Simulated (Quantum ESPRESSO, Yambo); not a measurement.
# A GW chain in Yambo: LiBr (honeycomb monolayer), part 2 of 2

Wanted: ground state, empty states, screening and self-energy for LiBr (honeycomb monolayer).

Quantum ESPRESSO 7.5 and Yambo 5.3.0; PBE and many-body steps on it, plane waves. Known limits of the many-body steps: not at the basis limit; no spin-orbit coupling.

So far. Step 3 (Bands along the symmetry lines): The gap is 5.271 eV, as in the run before at this level. Step 4 (Empty states on the mesh, 6×6×1 mesh, 182 bands): On this mesh the gap is 5.271 eV.

### Step 5. Conversion and set-up

This step: Yambo 5.3.0; conversion and set-up on PBE, plane waves, norm-conserving pseudopotentials.

The states are converted to the many-body program's format and the q mesh is built.

On the command line:

```bash
> (cd o/x.save; p2y > p2y.log; mv SAVE ../..); yambo > setup.log
```

The log of the run:

```text
 Yambo, version 5.3.0

 [02] CORE Variables Setup
 =========================

  [02.01] Unit cells
  ==================

  Cell kind             :  HCP
  Atoms in the cell     :  Li  Br
  number of Li atoms    :  1
  number of Br atoms    :  1

  List of atomic masses
  Mass of Li    :  6.940000
  Mass of Br    :  79.90400

  List of atomic coordinates    : [cc]
  Li1       : -0.14845E-09   4.6236       13.223      order 1
  Br1       :   4.00414   2.31179  13.23288  order 2

  Alat factors          :   8.00828   6.93538  26.45617 [a.u.]
  Direct lattice volume :   1469.39    [a.u.]
  Direct lattice vectors:  A[ 1 ]  A[ 2 ]  A[ 3 ]
   A[ 1 ]:   1.0000     -0.54495E-10   0.0000      [iru]
    8.0083     -0.37795E-09   0.0000      [cc]
   A[ 2 ]: -0.500000  1.000000  0.000000  [iru]
  -4.004141  6.935376  0.000000  [cc]
   A[ 3 ]:  0.000000  0.000000  1.000000  [iru]
    0.00000   0.00000  26.45617  [cc]

  Recip. lattice volume :  0.168812 [a.u.]
  Recip. lattice vectors:  B[ 1 ]  B[ 2 ]  B[ 3 ]
   B[ 1 ]:  1.000000  0.500000  0.000000  [iku]
   0.784586  0.452981 -0.000000  [cc]
   B[ 2 ]:  0.54495E-10   1.0000       0.0000      [iku]
   0.42756E-10  0.90596      -0.0000      [cc]
   B[ 3 ]:  0.000000  0.000000  1.000000  [iku]
  -0.000000 -0.000000  0.237494  [cc]

  [02.02] Symmetries
  ==================

  Inversion symmetry    : yes
  Spatial inversion     : no
  Inversion index       :   7
  K-space Time-reversal : yes
  Magnetic symmetries   : no
  Time-reversal derived K-space symmetries:   7  12
  Group table correct   : yes
  Symmetries units      :  [cc]

   [S  1]:   1.0000      0.72287E-27   0.0000      0.19968E-16   1.0000       0.0000       0.0000       0.0000       1.0000
   [S  2]: -0.500000  0.866025  0.000000 -0.866025 -0.500000  0.000000  0.000000  0.000000  1.000000
   [S  3]: -0.500000 -0.866025  0.000000  0.866025 -0.500000  0.000000  0.000000  0.000000  1.000000
   [S  4]:  -1.0000      0.94389E-10   0.0000      0.10899E-09   1.0000       0.0000       0.0000       0.0000       1.0000
   [S  5]:  0.500000  0.866025  0.000000  0.866025 -0.500000  0.000000  0.000000  0.000000  1.000000
   [S  6]:  0.500000 -0.866025  0.000000 -0.866025 -0.500000  0.000000  0.000000  0.000000  1.000000
   [S* 7]:  -1.0000     -0.72287E-27  -0.0000     -0.19968E-16  -1.0000      -0.0000      -0.0000      -0.0000      -1.0000
   [S* 8]:  0.500000 -0.866025 -0.000000  0.866025  0.500000 -0.000000 -0.000000 -0.000000 -1.000000
   [S* 9]:  0.500000  0.866025 -0.000000 -0.866025  0.500000 -0.000000 -0.000000 -0.000000 -1.000000
   [S*10]:   1.0000     -0.94389E-10  -0.0000     -0.10899E-09  -1.0000      -0.0000      -0.0000      -0.0000      -1.0000
   [S*11]: -0.500000 -0.866025 -0.000000 -0.866025  0.500000 -0.000000 -0.000000 -0.000000 -1.000000
   [S*12]: -0.500000  0.866025 -0.000000  0.866025  0.500000 -0.000000 -0.000000 -0.000000 -1.000000

  [02.03] Reciprocal space
[...]
K/Q-points units:
  rlu = crystal or reduced units; cc = cartesian coordinates; iku = interal k-units

  K [1]          [rlu]:  0.000000  0.000000  0.000000
         WF components:  16381
  K [2]          [rlu]:  0.94055E-27  0.16667       0.0000
         WF components:  16411
  K [3]          [rlu]: -0.47971E-26  0.33333       0.0000
         WF components:  16455
  K [4]          [rlu]:  0.87573E-26 -0.50000       0.0000
         WF components:  16436
  K [5]          [rlu]:  0.166667  0.166667  0.000000
         WF components:  16431
  K [6]          [rlu]:  0.166667  0.333333  0.000000
         WF components:  16453
  K [7]          [rlu]:  0.333333  0.333333  0.000000
         WF components:  16479

  [02.05] Energies & Occupations
  ==============================

  [X] === General ===
  [X] Electronic Temperature                        :  0.000000  0.000000 [eV K]
  [X] Bosonic    Temperature                        :  0.000000  0.000000 [eV K]
  [X] Finite Temperature mode                       : no
  [X] El. density                                   :  0.91852E+23 [cm-3]
  [X] Fermi Level                                   : -4.986948 [eV]

  [X] === Gaps and Widths ===
  [X] Conduction Band Min                           :  5.270514 [eV]
  [X] Valence Band Max                              :  0.000000 [eV]
  [X] Filled Bands                                  :  10
  [X] Empty Bands                                   :   11  182
  [X] Direct Gap                                    :  5.456467 [eV]
  [X] Direct Gap localized at k                     :  1
  [X] Indirect Gap                                  :  5.270514 [eV]
  [X] Indirect Gap between kpts                     :   7   1
  [X] Last valence band width                       :  0.303693 [eV]
  [X] 1st conduction band width                     :  2.039100 [eV]

  E @ K [1]:  [eV]
  -58.26147 -58.26147 -58.20464 -58.20464 -58.18894 -43.72415 -12.37876  -0.49417
[...]
occ @ K [1]
[...]
E @ K [2]:  [eV]
[...]
occ @ K [2]
[...]
E @ K [3]:  [eV]
[...]
occ @ K [3]
[...]
E @ K [4]:  [eV]
[...]
occ @ K [4]
[...]
E @ K [5]:  [eV]
[...]
occ @ K [5]
[...]
E @ K [6]:  [eV]
[...]
occ @ K [6]
[...]
E @ K [7]:  [eV]
[...]
occ @ K [7]
[...]
2.000000  2.000000  0.000000  0.000000  0.000000  0.000000  0.000000  0.000000
   0.000000  0.000000  0.000000  0.000000  0.000000  0.000000  0.000000  0.000000

 [03] Transferred momenta grid and indexing
 ==========================================

 IBZ Q-points                                      :   7
 BZ  Q-points                                      :   36

 K/Q-points units:
 rlu = crystal or reduced units; cc = cartesian coordinates; iku = interal k-units

 Q [1]          [rlu]:  0.000000  0.000000  0.000000
 Q [2]          [rlu]:  0.38429E-17  0.16667       0.0000
 Q [3]          [rlu]:  0.76857E-17  0.33333       0.0000
 Q [4]          [rlu]: -0.11529E-16 -0.50000       0.0000
 Q [5]          [rlu]:  0.166667  0.166667  0.000000
 Q [6]          [rlu]:  0.166667  0.333333  0.000000
 Q [7]          [rlu]:  0.333333  0.333333  0.000000

  [03.01] X indexes
  =================

   [03.01.01] Sigma indexes
   ========================

 [06] Game Over & Game summary
```

### Step 6. Screening and self-energy, 6×6×1 mesh, 182 bands, screening to 142.9 eV

G0W0 replaces the xc potential by the self-energy, built once from these orbitals. Only a window of levels is corrected, while the sums run over the empty bands that the input names.

This step: G0W0 on PBE, plane waves, norm-conserving pseudopotentials.

gw1.in

```
HF_and_locXC
gw0
dyson
ppa
em1d
rim_cut
rim_w
RandQpts= 3000000
RandGvec= 100 RL
CUTGeo= "slab z"
RandGvecW= 9 RL
EXXRLvcs= 76 Ry
VXCRLvcs= 304 Ry
Chimod= "HARTREE"
% BndsRnXp
 1 | 182 |
%
NGsBlkXp= 10.5 Ry
% LongDrXp
 1 | 1 | 0 |
%
% GbndRnge
 1 | 182 |
%
DysSolver= "n"
ExtendOut
PPAPntXp= 27.21138 eV
% QPkrange
 7 | 7 | 9 | 12 |
 1 | 1 | 9 | 12 |
%
```

On the command line:

```bash
> OMP_NUM_THREADS=1 mpirun -n 4 yambo -F gw1.in -J gw1 -C gw1 > gw1.log
```

The log of the run:

```text
 Yambo, version 5.3.0

 [02] CORE Variables Setup
 =========================

  [... cell, symmetries and grids as in the set-up ...]

  [02.05] Energies & Occupations
  ==============================

  [X] === General ===
  [X] Electronic Temperature                        :  0.000000  0.000000 [eV K]
  [X] Bosonic    Temperature                        :  0.000000  0.000000 [eV K]
  [X] Finite Temperature mode                       : no
  [X] El. density                                   :  0.91852E+23 [cm-3]
  [X] Fermi Level                                   : -4.986948 [eV]

  [X] === Gaps and Widths ===
  [X] Conduction Band Min                           :  5.270514 [eV]
  [X] Valence Band Max                              :  0.000000 [eV]
  [X] Filled Bands                                  :  10
  [X] Empty Bands                                   :   11  182
  [X] Direct Gap                                    :  5.456467 [eV]
  [X] Direct Gap localized at k                     :  1
  [X] Indirect Gap                                  :  5.270514 [eV]
  [X] Indirect Gap between kpts                     :   7   1
  [X] Last valence band width                       :  0.303693 [eV]
  [X] 1st conduction band width                     :  2.039100 [eV]

 [03] Transferred momenta grid and indexing
 ==========================================

 IBZ Q-points                                      :   7
 BZ  Q-points                                      :   36

 K/Q-points units:
 rlu = crystal or reduced units; cc = cartesian coordinates; iku = interal k-units

 Q [1]          [rlu]:  0.000000  0.000000  0.000000
 Q [2]          [rlu]:  0.38429E-17  0.16667       0.0000
 Q [3]          [rlu]:  0.76857E-17  0.33333       0.0000
 Q [4]          [rlu]: -0.11529E-16 -0.50000       0.0000
 Q [5]          [rlu]:  0.166667  0.166667  0.000000
 Q [6]          [rlu]:  0.166667  0.333333  0.000000
 Q [7]          [rlu]:  0.333333  0.333333  0.000000

 [04] Coloumb potential Random Integration (RIM)
 ===============================================

 Performing RIM of v_slab

  [04.01] RIM initialization
  ==========================

  * Diagonal components only detected *

  8 x (sBL volume)        :  0.037514 [a.u.]
  sBZ random points       :  3000000
  Points outside the sBZ  :  24000829
  RL volume               :  0.168812 [a.u.]
  Integrated volume       :  0.168806 [a.u.]

  [04.02] RIM integrals
  =====================

  Gamma point sphere radius             :  0.035454 [a.u.]
  Points outside the sphere             :  2398884
  [Int_sBZ(q=0) 1/q^2]*(Vol_sBZ)^(-1/3) =:  7.363111
                                 should be <:  7.795600

  Summary of Coulomb integrals for non-metallic bands |Q|[au] RIM/Bare

  Q [1] 0.100000E-4 0.944521 * Q [2] 0.150994 0.945321
  Q [5] 0.261529 1.006885 * Q [3] 0.301987 1.012249
  Q [6] 0.399492 1.013943 * Q [4] 0.452981 1.012653
  Q [7] 0.523057 1.010462
  Non-periodic chartesian directions : none
  Optical renormalization            :  26.45617 [au]
  Polarizability dimension           : length

 [05] Coloumb potential CutOffslab
 =================================

 Cut directionsZ
 Slab Cutoff:Z
 Symmetry test passed : yes

 [06] Dipoles
 ============

  [06.01] Setup: observables and procedures
  =========================================

 [07] Dynamic Dielectric Matrix (PPA)
 ====================================

 [WR./gw1//ndb.pp]---------------------------------------------------------------
  Brillouin Zone Q/K grids (IBZ/BZ)                :    7   36    7   36
  RL vectors                                       :  19331 [WF]
  Coulomb cutoff potential                         : slab z
  Electronic Temperature                           :  0.000000 [K]
  Bosonic    Temperature                           :  0.000000 [K]
  PPA    diel. fun.  energies                      : Perdew, Burke & Ernzerhof(X)+Perdew, Burke & Ernzerhof(C)
  wavefunctions                                    : Perdew, Burke & Ernzerhof(X)+Perdew, Burke & Ernzerhof(C)
  Global Gauge                                     : length
  X matrix size                                    :   753
  X band range                                     :    1  182
  X e/h energy range                               : -1.000000 -1.000000 [eV]
  X Time ordering                                  : R
  X Hxc Kernel                                     : HARTREE
  X Drude frequency                                :  0.000000  0.000000
  X poles                                          :  100.0000 [o/o]
  RL vectors in the sum                            :  19331
  [r,Vnl] included                                 : yes
  Field direction                                  :  0.707107E-5  0.707107E-5   0.00000
  BZ energy Double Grid                            : no
  BZ energy DbGd points                            : 0
  BZ Q point size factor                           : -1.000000
  X Optical Averaged directions                    : none

 [08] Local Exchange-Correlation + Non-Local Fock
 ================================================

 [VXC] Plane waves :  131511
 [EXS] Plane waves :  16393

 QP @ state[ 1 ] K range:  1  1
 QP @ state[ 1 ] b range:   9  12
 QP @ state[ 2 ] K range:   7   7
 QP @ state[ 2 ] b range:   9  12

 [xc] Functional : Perdew, Burke & Ernzerhof(X)+Perdew, Burke & Ernzerhof(C)
 [xc] LIBXC used to calculate xc functional
  PP Number of Atomic Species                      :  2
  NLCC RL compoments                               :  131511
  PP Number of Atomic Species                      :  2
  NLCC RL compoments                               :  131511

 [xc] E_xc :  -14.19205 [Ha]
      E_xc :  -28.38409 [Ry]

  Local XC kind (lXC) : Perdew, Burke & Ernzerhof(X)+Perdew, Burke & Ernzerhof(C)
  Non-Local XC kind (nlXC) : Hartree-Fock

  Corrections @ K [1] :  [eV]
 <9|nlXC|9> = -19.68508  0.44445E-17 <9|lXC|9> = -14.42210 -0.37763E-15
 <10|nlXC|10> = -19.68508  0.56718E-17 <10|lXC|10> = -14.42210  0.18882E-15
 <11|nlXC|11> = -2.299030  0.14995E-18 <11|lXC|11> = -4.917996 -0.47204E-16
 <12|nlXC|12> = -1.571244  0.89981E-19 <12|lXC|12> = -3.095996  0.23602E-16

  Corrections @ K [7] :  [eV]
 <9|nlXC|9> = -18.76788 -0.12117E-16 <9|lXC|9> = -13.38792 -0.23602E-16
 <10|nlXC|10> = -19.14872  0.17023E-16 <10|lXC|10> = -13.74814  0.94408E-16
 <11|nlXC|11> = -1.634341  0.32335E-19 <11|lXC|11> = -5.062445  0.94408E-16
 <12|nlXC|12> = -1.349596 -0.75022E-18 <12|lXC|12> = -4.231933  0.23602E-16

  [08.01] Hartree-Fock occupations report
  =======================================

  [Hartree-Fock] === General ===
  [Hartree-Fock] Electronic Temperature             :  0.000000  0.000000 [eV K]
  [Hartree-Fock] Bosonic    Temperature             :  0.000000  0.000000 [eV K]
  [Hartree-Fock] Finite Temperature mode            : no
  [Hartree-Fock] El. density                        :  0.91852E+23 [cm-3]
  [Hartree-Fock] Fermi Level                        : -4.986948 [eV]

  [Hartree-Fock] === Gaps and Widths ===
  [Hartree-Fock] Conduction Band Min                :  5.726417 [eV]
  [Hartree-Fock] Valence Band Max                   : -0.057240 [eV]
  [Hartree-Fock] Filled Bands                       :  10
  [Hartree-Fock] Empty Bands                        :   11  182
  [Hartree-Fock] Direct Gap                         :  6.030110 [eV]
  [Hartree-Fock] Direct Gap localized at k          :  2
  [Hartree-Fock] Indirect Gap                       :  5.783657 [eV]
  [Hartree-Fock] Indirect Gap between kpts          :   4   2
  [Hartree-Fock] Last valence band width            :  5.391696 [eV]
  [Hartree-Fock] 1st conduction band width          :  5.011300 [eV]

 [09] Dyson equation: Newton solver
 ==================================

  [09.01] RIM-W interpolation
  ===========================

  [WARNING] RIM-W works only for 2D semiconductors with slab cutoff
  Found compatible q grid: 2D
  q_min[ 1 ]:  0.16667      0.10994E-11   0.0000     [rlu]
   0.166667  0.083333  0.000000 [iku]
  q_min[ 2 ]:  0.38429E-17  0.16667       0.0000     [rlu]
   0.90825E-11  0.16667       0.0000     [iku]
  G-vectors :  13
  G-vectors loaded:  139
  Number of interpolated frequencies:  2

  Evaluating coefficients q = 0
  Evaluating coefficients q = 0

  [09.02] RIM-W integrals
  =======================

  8 x (sBL volume)        :  0.037514 [a.u.]
  sBZ random points       :  3000000
  Points outside the sBZ  :  24000829
  RL volume               :  0.168812 [a.u.]
  Integrated volume       :  0.168806 [a.u.]

  [09.03] RIM integrals
  =====================

  Comparison between head Wc = W - v averages: < Wc > [au] RIM-W/RIM

   < -Wc [Q = 1] > 0.623243E-2 0.290175E-5 * < -Wc [Q = 2] > 0.001947 0.001885
   < -Wc [Q = 3] > 0.443145E-3 0.436491E-3 * < -Wc [Q = 4] > 0.159717E-3 0.157832E-3
   < -Wc [Q = 5] > 0.623597E-3 0.614721E-3 * < -Wc [Q = 6] > 0.225800E-3 0.223675E-3
   < -Wc [Q = 7] > 0.114964E-3 0.114499E-3

  Comparison between head Wc = W - v averages: < Wc > [au] RIM-W/RIM

   < -Wc [G = 1,G`=0] > 0.623243E-2 0.290175E-5 * < -Wc [G = 2,G`=0] >-0.716005E-3  0.00000
   < -Wc [G = 3,G`=0] >-0.716005E-3  0.00000 * < -Wc [G = 4,G`=0] > 0.499407E-4  0.00000
   < -Wc [G = 5,G`=0] > 0.499407E-4  0.00000 * < -Wc [G = 6,G`=0] >-0.340991E-4  0.00000
   < -Wc [G = 7,G`=0] >-0.340991E-4  0.00000 * < -Wc [G = 8,G`=0] >-0.599811E-6  0.00000
   < -Wc [G = 9,G`=0] >-0.286871E-5  0.00000 * < -Wc [G = 10,G`=0] >-0.638002E-6  0.00000
   < -Wc [G = 11,G`=0] >-0.634166E-6  0.00000 * < -Wc [G = 12,G`=0] >-0.295849E-5  0.00000
   < -Wc [G = 13,G`=0] >-0.687053E-6  0.00000

 [10] G0W0 (W PPA)
 =================

 [  GW  ] Bands range     :    1  182
 [GW/PPA] G damping       :  0.100000 [eV]

 QP @ state[ 1 ] K range:  1  1
 QP @ state[ 1 ] b range:   9  12
 QP @ state[ 2 ] K range:   7   7
 QP @ state[ 2 ] b range:   9  12

  Sc/G bands                                       :    1  182
  Sc/G damping                                     :  0.100000 ev
  Sc bands terminator                              : no
  Sx RL components                                 :  16393

  QP @ state[ 1 ] K range                          :  1  1
  QP @ state[ 1 ] b range                          :   9  12
  QP @ state[ 2 ] K range                          :   7   7
  QP @ state[ 2 ] b range                          :   9  12
  GF energies kind                                 : Perdew, Burke & Ernzerhof(X)+Perdew, Burke & Ernzerhof(C)
  GF WF`s kind                                     : Perdew, Burke & Ernzerhof(X)+Perdew, Burke & Ernzerhof(C)
  Xs energies kind                                 : Perdew, Burke & Ernzerhof(X)+Perdew, Burke & Ernzerhof(C)
  Xs WF`s kind                                     : Perdew, Burke & Ernzerhof(X)+Perdew, Burke & Ernzerhof(C)

 [14] Game Over & Game summary
```

Numbers from this step:

```yaml
g0w0_gap_on_the_points_computed: 9.771 eV
starting_gap_on_the_mesh: 5.271 eV
k_of_the_valence_top: 0.3333, 0.3333, 0
k_of_the_conduction_bottom: 0, 0, 0
least_direct_g0w0_gap_on_the_computed_points: 9.849 eV
z_at_the_valence_top: 0.8512
z_at_the_conduction_bottom: 0.9175
```

The gap on the mesh goes from 5.27 eV to 9.77 eV, a correction of +4.50 eV.

Limits: finite bands, cutoff and mesh; no spin-orbit coupling. v1 is the top filled band, c1 the lowest empty one. Levels before and after the correction, in eV, zero at the valence-band top of each column:

```
           conduction bottom  valence top
Kohn-Sham               5.27         0.00
     G0W0               9.77         0.00
```

```
                        level  energy (eV)
Kohn-Sham             Γ v2-v1       -0.186
Kohn-Sham                Γ c1        5.271
Kohn-Sham                Γ c2        6.701
Kohn-Sham  (0.333 0.333 0) v2       -0.962
Kohn-Sham  (0.333 0.333 0) v1        0.000
Kohn-Sham  (0.333 0.333 0) c1        7.310
Kohn-Sham  (0.333 0.333 0) c2        8.668
     G0W0             Γ v2-v1       -0.079
     G0W0                Γ c1        9.771
     G0W0                Γ c2       10.796
     G0W0  (0.333 0.333 0) v2       -0.932
     G0W0  (0.333 0.333 0) v1        0.000
     G0W0  (0.333 0.333 0) c1       12.217
     G0W0  (0.333 0.333 0) c2       13.364
```

### Step 7. Where the time went

Times are wall times on the hardware named with each run, good to a factor of about two.

```
                          step    time  memory (GiB)
                  ground state    15 s          0.55
bands along the symmetry lines    13 s          0.42
      empty states on the mesh    64 s           1.3
```

### Step 8. Summary of results

```json
{"PBE gap": "5.27 eV, indirect", "G0W0 gap on the mesh": "9.77 eV", "GW settings": "6×6×1 mesh, 182 bands, screening to 142.9 eV, Godby-Needs plasmon pole", "known limits": "not at the basis limit; no spin-orbit coupling"}
```

What this shows: G0W0 moves the gap on the mesh from 5.27 eV to 9.77 eV (+4.50 eV), with Z of 0.85 and 0.92 at the edges. Only 2 of the mesh's irreducible points were corrected, so a valley elsewhere could overtake. The dearest step here is «screening and self-energy». Bands and cutoff are finite, so the gap is not at the basis limit. The miss can reach some tenths of an eV and take either sign; the mesh is an error of its own. In the G0W0 run levels were corrected at 2 k points alone, so a gap called «on the mesh» is the least over those, and an edge elsewhere would be missed. The many-body steps are scalar-relativistic: spin-orbit coupling is not in them.

[Paths, hosts, dates, memory and timing lines, banners, echoed tables and standing remarks are left out of the program output.]

[Logs are printed without paths, hosts, clocks, repeated set-up lines and the standing remarks that a program may print on its own settings, such as how far it seeks lower states.]

[Runs of the session that timed out or met a known fault of the program may be left out.]

[Hosts, paths, dates, database ids (printed as entryN), source tags and the programs' standing remarks are cut or masked in the printed files.]
